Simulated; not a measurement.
# Simulated STM of 1T-CoBrI, 2 layers, AA

What would an STM show on 1T-CoBrI, 2 layers, AA at several biases?

Method: plane-wave DFT, r2SCAN-D4, built-in PAW, in the first sound run; inputs show where later runs differ.

This is a report of a sequence of runs, with most program output left out.

## (1) The starting structure

The cell holds 6 atoms: 2 I, 2 Co and 2 Br. Its edges and angles: a = 3.680 Å, b = 3.680 Å, c = 48.175 Å, α = 90.0°, β = 90.0°, γ = 120.0°. Vacuum lies along c.

## (2) Relaxation

The starting cell is a guess, so the in-plane lattice and the atoms are relaxed first, with the slab cut off from its images along the normal.

The input, input.yaml:

```yaml
crystal:
  lattice:
    - [3.680201, 0.0, 0.0]
    - [-1.8401005, 3.187147557, 0.0]
    - [0.0, 0.0, 48.1752781445]
  atoms:
    - { symbol: I, position: [0.6666666667, 0.3333333333, 0.4109991839] }
    - { symbol: Co, position: [0.0, 0.0, 0.4423548984], spin: 3.0 }
    - { symbol: Br, position: [0.3333333333, 0.6666666667, 0.4662690064] }
    - { symbol: I, position: [0.6666666667, 0.3333333333, 0.5337309936] }
    - { symbol: Co, position: [0.0, 0.0, 0.5650867081], spin: 3.0 }
    - { symbol: Br, position: [0.3333333333, 0.6666666667, 0.5890008161] }
  periodic: [true, true, false]
magnetization:
  spin_polarized: true
kpoints:
  mp_grid: { grid: [9, 9, 1] }
hamiltonian:
  xc: r2scan
  dispersion: d4
scf:
  occupations: { method: fermi_dirac, width: 0.05 }
  convergence: { dr2_threshold: 1.0e-09 }
relax:
  f_tol: 0.015
  max_steps: 90
  cell: {}
output:
  write_potential: true
  write_density: true
  volumetric_format: npy
```

On the command line:

```console
dft run input.yaml --threads 4 --pin off --max-ram 12288MiB --backend cpu --events-out ev --progress --plain --runs-dir out
```

Wall time 9.3 min (4 threads of Arm Neoverse V1, shared host); peak memory 3.1 GiB.

The steps of the relaxation:

| step | energy less that of the first step (eV) | largest force component (eV/Å) | volume (Å³) |
| --- | --- | --- | --- |
| 1 | 0.0000 | 2.2196 | 565.06 |
| 2 | -0.9056 | 0.5866 | 582.20 |
| 3 | -1.1517 | 0.4518 | 608.75 |
| 4 | -1.2141 | 0.1191 | 635.89 |
| 5 | -1.2177 | 0.0132 | 631.47 |
| 6* | -1.2302 | 0.0100 | 631.47 |

Relaxation steps marked * repeat the geometry before them on a plane-wave basis chosen anew for their cell, so energy and pressure can jump there.

Forces are held to the 6 operations that the run works with; a distortion that breaks them can't arise in this run.

| cell as run | before | after | change |
| --- | --- | --- | --- |
| a (Å) | 3.680 | 3.890 | +5.7 % |
| b (Å) | 3.680 | 3.890 | +5.7 % |

The atoms that moved most (Å, along periodic axes as changes of fractional coordinates times the final cell, across vacuum about the mean position):

| atom | dx | dy | dz | length |
| --- | --- | --- | --- | --- |
| Br6 | 0.000 | 0.000 | 0.425 | 0.425 |
| I1 | 0.000 | 0.000 | -0.393 | 0.393 |
| Co2 | 0.000 | 0.000 | -0.288 | 0.288 |
| Co5 | 0.000 | 0.000 | 0.224 | 0.224 |
| I4 | 0.000 | 0.000 | 0.122 | 0.122 |
| Br3 | 0.000 | 0.000 | -0.090 | 0.090 |

Final coordinates:

```xyz
6
Lattice="3.8905 0.0000 0.0000 -1.9452 3.3692 0.0000 0.0000 0.0000 48.1753" Properties=species:S:1:pos:R:3
I     1.9452    1.1231   19.4069
Co    0.0000    0.0000   21.0225
Br    0.0000    2.2462   22.3724
I     1.9452    1.1231   25.8345
Co    0.0000    0.0000   27.4474
Br    0.0000    2.2462   28.8006
```

Numbers from this step:

* site moments: 0.1589, 2.544, 0.1292, -0.1563, -2.546, -0.1305 μB

Site moment by atom:

| atom | site moment (μB) |
| --- | --- |
| I1 | 0.16 |
| Co2 | 2.54 |
| Br3 | 0.13 |
| I4 | -0.16 |
| Co5 | -2.55 |
| Br6 | -0.13 |

The lattice constant a goes from 3.680 to 3.890 Å.

## (3) Images and spectra

This step: plane-wave DFT, r2SCAN-D4, built-in PAW; Tersoff-Hamann images.

In the Tersoff-Hamann model the current follows the density of the states between the Fermi level and the bias, at the tip's place. That density is a faint tail, so the mesh is dense, empty bands are added and converged tightly, and narrow windows give the spectrum.

The cell differs from the one that the last finished run ended in (c 48.175 → 26.394 Å).

The input, input.yaml:

```yaml
crystal:
  lattice:
    - [3.8904510876, 0.0, 0.0]
    - [-1.9452255438, 3.3692294741, 0.0]
    - [0.0, 0.0, 26.3936558314]
  atoms:
    - { symbol: I, position: [0.6666666667, 0.3333333333, 0.3220470879], spin: 0.16 }
    - { symbol: Co, position: [0.0, 0.0, 0.3832579958], spin: 2.54 }
    - { symbol: Br, position: [0.3333333333, 0.6666666667, 0.4344026535], spin: 0.13 }
    - { symbol: I, position: [0.6666666667, 0.3333333333, 0.5655762568], spin: -0.16 }
    - { symbol: Co, position: [0.0, 0.0, 0.6266858722], spin: -2.55 }
    - { symbol: Br, position: [0.3333333333, 0.6666666667, 0.6779529121], spin: -0.13 }
magnetization:
  spin_polarized: true
kpoints:
  mp_grid: { grid: [18, 18, 1] }
hamiltonian:
  xc: r2scan
  dispersion: d4
scf:
  occupations: { method: fermi_dirac, width: 0.05 }
  convergence: { dr2_threshold: 1.0e-09 }
  n_extra_bands: 13
efield:
  axis: 3
  dipole_correction: true
  ramp_position: 0.97
  ramp_width: 0.06
output:
  band_densities:
    - { e_range: [-1.0, 0] }
    - { e_range: [-1.5, 0] }
    - { e_range: [-2.5, 0] }
    - { e_range: [0, 1.0] }
    - { e_range: [0, 1.5] }
    - { e_range: [0, 2.5] }
    - { e_range: [-3.0, -2.8] }
    - { e_range: [-2.8, -2.6] }
    - { e_range: [-2.6, -2.4] }
    - { e_range: [-2.4, -2.2] }
    - { e_range: [-2.2, -2.0] }
    - { e_range: [-2.0, -1.8] }
    - { e_range: [-1.8, -1.6] }
    - { e_range: [-1.6, -1.4] }
    - { e_range: [-1.4, -1.2] }
    - { e_range: [-1.2, -1.0] }
    - { e_range: [-1.0, -0.8] }
    - { e_range: [-0.8, -0.6] }
    - { e_range: [-0.6, -0.4] }
    - { e_range: [-0.4, -0.2] }
    - { e_range: [-0.2, 0.0] }
    - { e_range: [0.0, 0.2] }
    - { e_range: [0.2, 0.4] }
    - { e_range: [0.4, 0.6] }
    - { e_range: [0.6, 0.8] }
    - { e_range: [0.8, 1.0] }
    - { e_range: [1.0, 1.2] }
    - { e_range: [1.2, 1.4] }
    - { e_range: [1.4, 1.6] }
    - { e_range: [1.6, 1.8] }
    - { e_range: [1.8, 2.0] }
    - { e_range: [2.0, 2.2] }
    - { e_range: [2.2, 2.4] }
    - { e_range: [2.4, 2.6] }
    - { e_range: [2.6, 2.8] }
    - { e_range: [2.8, 3.0] }
  band_residual_tolerance: 0.0001
  dos: { projected: true, e_range: [-5, 4] }
  write_potential: true
  write_density: true
  volumetric_format: npy
```

It took 6.3 min on 4 threads; peak memory 6.2 GiB; 24 min of CPU time.

Numbers from this step:

| Item | Value |
| --- | --- |
| dipole along the normal | -0.04517 e·Å |
| decay constant at -1 V | 1.500 Å⁻¹ |
| decay constant at -1.5 V | 1.510 Å⁻¹ |
| decay constant at -2.5 V | 1.509 Å⁻¹ |
| decay constant at +1 V | 1.226 Å⁻¹ |
| decay constant at +1.5 V | 1.267 Å⁻¹ |
| decay constant at +2.5 V | 1.211 Å⁻¹ |
| step between the vacuum levels | 0.6236 eV |

Tip height over the top atom over a1 and a2. Constant current at the density 6.985e-06 e/Å^3, sample bias -1.5 V.

Ten even steps from '_' (3.29 Å) to '@' (3.70 Å), each cell a mean:
```
__....::::----==++++******************++++++==----::......__
....::::--==++++****################****++++==----::........
..::----==++****####%%%%%%%%%%%%%%####****++==----::........
::--====++**####%%%%%%@@@@@@%%%%%%%%##****++==----::......::
--====++**####%%%%@@@@@@@@@@@@%%%%%%##****++==--::::....::::
====++**####%%@@@@@@@@@@@@@@@@@@%%####**++====--::::::::::--
==++**####%%@@@@@@@@@@@@@@@@@@%%%%##****++==--::::::::::----
++****##%%%%@@@@@@@@@@@@@@@@%%%%####**++==----::::::::::--==
++**####%%%%@@@@@@@@@@@@@@%%%%####**++==----::....::::----==
++**##%%%%%%@@@@@@@@@@@@%%%%####**++==----::......::::--==++
****####%%%%%%@@@@@@%%%%%%##****++==--::::........::::--==++
++**####%%%%%%%%%%%%######**++++==--::....______..::::--==++
++****################****++==----::....________..::::--==++
++++****************++++====--::::..____________..::::--====
==++++++++++++++++++====----::....______________..::::----==
========++==========----::::....______________....::::------
--------------------::::::......____________......::::::----
::::::::::::::::::::::::..........................::::::::::
::::::::::::::::::::::::::::::::::::::::::::::::::::::::::::
..............::::::::----------------------::::::::::......
____........::::::----====================------::::........
____......::::----====++++++++++++++++++======--::::......__
```
Columns: a1 from 0 to 0.967; rows upwards: a2 from 0 to 0.967.

Tip height over the top atom over a1 and a2. Constant current at the density 5.402e-06 e/Å^3, sample bias -1.5 V, tip polarisation 0.4 along the up spin.

Ten even steps from '_' (3.33 Å) to '@' (3.68 Å), each cell a mean:
```
______..::::--====++++****************++++==----::....______
____..::----==++++****##############****++====--::....______
....::--====++****####%%%%%%%%%%######**++++==--::....______
::::--==++****##%%%%%%%%@@@@%%%%%%####**++++==--::..........
::--==++**####%%%%@@@@@@@@@@@@%%%%####**++====--::........::
--==++**####%%%%@@@@@@@@@@@@@@%%%%####**++==--::::......::::
==++**####%%%%@@@@@@@@@@@@@@@@%%%%##**++====--::......::::--
==++**##%%%%@@@@@@@@@@@@@@@@%%%%##****++==--::::......::--==
++**####%%%%@@@@@@@@@@@@@@%%%%####**++==--::::......::::--==
++**####%%%%@@@@@@@@@@@@%%%%##****++==--::::........::--====
++**####%%%%%%@@@@%%%%%%####****++==--::............::--==++
++**######%%%%%%%%%%####****++====--::....______....::--==++
++****##############****++++==--::::..__________....::--====
++++****************++++====--::....____________....::----==
====++++++++++++++====----::::....______________....::::--==
--================----::::......________________....::::----
----------------::::::::........____________........::::::::
::::::::::::::::::......................................::::
........................::::::::::::::::::::::..............
__________........::::::::----------------::::::::......____
__________....::::::----================------::::....______
________....::::----====++++++++++++++======----::....______
```
Columns: a1 from 0 to 0.967; rows upwards: a2 from 0 to 0.967.

Tip height over the top atom over a1 and a2. Constant current at the density 1.310e-06 e/Å^3, sample bias -1 V.

Ten even steps from '_' (3.28 Å) to '@' (3.68 Å), each cell a mean:
```
......::----==++++******############****++++====--::::......
..::::--====++****########%%%%########****++++==--::::......
::::--==++++**######%%%%%%%%%%%%%%%%####**++++==--::::......
----==++****####%%%%@@@@@@@@@@%%%%%%####**++++==--::::::::::
--==++****##%%%%@@@@@@@@@@@@@@@@%%%%####**++====--::::::::--
==++****##%%%%@@@@@@@@@@@@@@@@@@%%%%##****++==----::::::----
++****##%%%%@@@@@@@@@@@@@@@@@@%%%%####**++====--::::::----==
++**####%%%%@@@@@@@@@@@@@@@@@@%%%%##**++++==--::::::::--====
****##%%%%@@@@@@@@@@@@@@@@@@%%%%##****++==--::::::::::--==++
**####%%%%@@@@@@@@@@@@@@%%%%%%##**++++==--::::..::::----==++
**####%%%%%%@@@@@@@@%%%%%%####**++++==--::........::----==++
****####%%%%%%%%%%%%%%####****++==--::::....__....::--====++
****######%%%%%%######****++++==--::....________..::--====++
++****############****++++====--::..____________..::----==++
++++************++++++====--::::..____________....::----====
==++++++++++++++======----::::....____________....::----====
================------::::::........____........::::::------
------------------::::::::::::::..........::::::::::::::----
::::::::::::::::::::::::::::::::::::::::::::::::::::::::::::
..........::::::::----------============----------::::::::..
..........::::------======++++++++++++========----::::::....
........::::----====++++++**********++++++======--::::......
```
Columns: a1 from 0 to 0.967; rows upwards: a2 from 0 to 0.967.

Tip height over the top atom over a1 and a2. Constant current at the density 1.517e-05 e/Å^3, sample bias -2.5 V, tip polarisation 0.4 along the up spin.

Values in Å, 12 rows by 16 columns, each cell a mean:
```
3.32 3.36 3.41 3.46 3.51 3.55 3.58 3.59 3.58 3.57 3.53 3.49 3.44 3.38 3.34 3.31
3.37 3.42 3.49 3.54 3.59 3.62 3.64 3.64 3.63 3.60 3.56 3.50 3.44 3.38 3.34 3.34
3.44 3.50 3.56 3.61 3.65 3.67 3.68 3.67 3.65 3.61 3.56 3.49 3.43 3.38 3.36 3.38
3.49 3.56 3.61 3.65 3.68 3.69 3.69 3.67 3.64 3.59 3.53 3.47 3.41 3.38 3.38 3.43
3.54 3.59 3.64 3.67 3.69 3.69 3.68 3.65 3.60 3.55 3.49 3.42 3.38 3.38 3.41 3.47
3.55 3.60 3.64 3.66 3.67 3.66 3.64 3.60 3.55 3.49 3.43 3.38 3.36 3.38 3.43 3.49
3.54 3.58 3.61 3.62 3.62 3.60 3.57 3.52 3.47 3.41 3.36 3.34 3.35 3.38 3.44 3.49
3.51 3.54 3.56 3.56 3.55 3.52 3.49 3.44 3.40 3.35 3.33 3.32 3.34 3.38 3.43 3.47
3.46 3.47 3.48 3.47 3.46 3.44 3.41 3.38 3.35 3.33 3.33 3.33 3.35 3.38 3.41 3.44
3.40 3.40 3.40 3.40 3.39 3.38 3.38 3.37 3.37 3.37 3.37 3.37 3.37 3.38 3.38 3.39
3.33 3.33 3.34 3.36 3.37 3.39 3.41 3.43 3.44 3.44 3.43 3.42 3.40 3.38 3.36 3.34
3.30 3.31 3.34 3.38 3.42 3.46 3.49 3.51 3.51 3.51 3.49 3.46 3.42 3.38 3.34 3.31
```
Columns: a1 from 0 to 0.967; rows upwards: a2 from 0 to 0.967.

Density over a1 and a2. Constant height 3.5 Å over the top atom, sample bias -2.5 V.

Ten even steps from '_' (1.04 × 1e-5 e/Å³) to '@' (3.32 × 1e-5 e/Å³), each cell a mean:
```
________......::----======++++++======----::::....__________
______....::::--====++++++******++++====----::....__________
____....::----==++++****######******++==----::....__________
....::::--==++++**####%%%%%%%%####**++====--::....__________
..::::--==++**####%%%%@@@@%%%%%%##**++==----::....________..
::::--==++**##%%%%@@@@@@@@@@%%%%##**++==--::::....______....
::--==++**##%%%%@@@@@@@@@@@@%%##**++====--::......____....::
--====++**##%%@@@@@@@@@@@@%%%%##**++==--::::....____......::
--==++**##%%%%@@@@@@@@@@%%####**++==--::::....______....::::
--==++**##%%%%%%@@@@%%%%##****++==--::::....________....::--
====++**####%%%%%%%%####**++++==--::::....________......::--
====++++****######****++++==----::....____________....::::--
--====++++++****++++++====--::::....______________......::--
----================----::::......________________......::::
::------------------::::......____________________......::::
::::::::::::::::::::........________________________......::
........................____________________________........
..................______________________________________....
______________________..........................____________
__________________............::::::::............__________
______________........::::::::::::::::::::::......__________
____________......::::------------------::::::....__________
```
Columns: a1 from 0 to 0.967; rows upwards: a2 from 0 to 0.967.

[end of part 1 of 3]

[Logs are printed without paths, hosts, clocks, repeated set-up lines and the standing remarks that a program may print on its own settings, such as how far it seeks lower states.]

[Hosts, paths, dates, database ids (printed as entryN), source tags and the programs' standing remarks are cut or masked in the printed files.]
